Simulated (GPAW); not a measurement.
## 1T-PtSe2 monolayer: dipole along the normal against field, fitted and tested on a withheld row

System: 1T-PtSe2 monolayer, 2 Se and 1 Pt in the cell. Cell as run: a = 3.746, b = 3.746, c = 16.623 Å, angles 90.0, 90.0, 120.0°, 3 atoms. From the study “Screening of a field by 1T-PtSe2 monolayer”.

Method: GPAW, PAW setups; layer in a repeated cell with vacuum, relaxation of atoms and in-plane cell; induced dipole against applied field (GPAW 26.7.0). Settings shared by all rows: cutoff 400 eV. The levels nearest the Fermi level on the mesh lie 1.35 eV apart, so the slab is gapped there: the smearing puts the Fermi level inside the gap, and from either face the ionisation energy is the work function plus 0.69 eV. Both are Kohn-Sham levels on the mesh, and semilocal gaps are too small, so the affinity tends to come out too large and the ionisation energy too small. The layer's cell and atoms come from the relaxation; spin-orbit coupling and temperature are left out.

Computed values, one withheld:

| field (V/Å) | dipole along the normal (e·Å) |
| --- | --- |
| -0.2 | -0.0657 |
| -0.1 | -0.0329 |
| -0.05 | -0.0164 |
| 0 | -0.0002 |
| 0.05 | 0.0164 |
| 0.1 | 0.0329 |
| 0.2 | 0.0657 |
| 0.3 | ? |

Fit the rows given and predict the dipole along the normal at field = 0.3 V/Å.

**Law.** In a weak field the induced dipole is proportional to the field, so the points should lie on a straight line whose intercept is the permanent dipole. In symbols, p = c0 + c1 F, with dipole along the normal in e·Å.

**Fit.** Least squares on 7 rows: the means are -3.9651e-18 for F and -2.8571e-5 for the value; the sums about the means are Sxx = 0.105 and Sxy = 0.0345. So c1 = Sxy/Sxx = 0.328571 and c0 = -2.8571e-5 − c1 × (-3.9651e-18) = -2.8571e-5.

| field (V/Å) | computed | fit | computed − fit |
| --- | --- | --- | --- |
| -0.2 | -0.0657 | -0.06574 | 0.00004 |
| -0.1 | -0.0329 | -0.03289 | -0.00001 |
| -0.05 | -0.0164 | -0.01646 | 0.00006 |
| 0 | -0.0002 | -0.00003 | -0.00017 |
| 0.05 | 0.0164 | 0.01640 | 0.00000 |
| 0.1 | 0.0329 | 0.03283 | 0.00007 |
| 0.2 | 0.0657 | 0.06569 | 0.00001 |

The slope, 0.329 e Å²/V, is the response of the cell; times 14.40 eV Å it is a polarisability volume α of 4.73 Å³. Over the cell's area of 12.16 Å², 4πα/A = 4.89 Å, which in a slab model is d (1 − 1/ε).

**Prediction.** At field = 0.3 V/Å the law predicts 0.09854 e·Å. The computed value is 0.0987 e·Å, 0.00016 above the prediction (0.2 % of it). The row lies beyond the fitted rows, so this is an extrapolation. The miss is 2.1 times the rms residual of the fit, 0.00008.

Measured cost of this study's runs, whether or not they are used above (GPAW, whole script, PBE, PtSe2, 3 atoms, k-mesh 9×9, cutoff 400 eV): 8 runs, 20 to 79 s each, on 1 thread of Arm Neoverse V2, shared host.

[Hosts, paths, dates, database ids (printed as entryN), source tags and the programs' standing remarks are cut or masked in the printed files.]
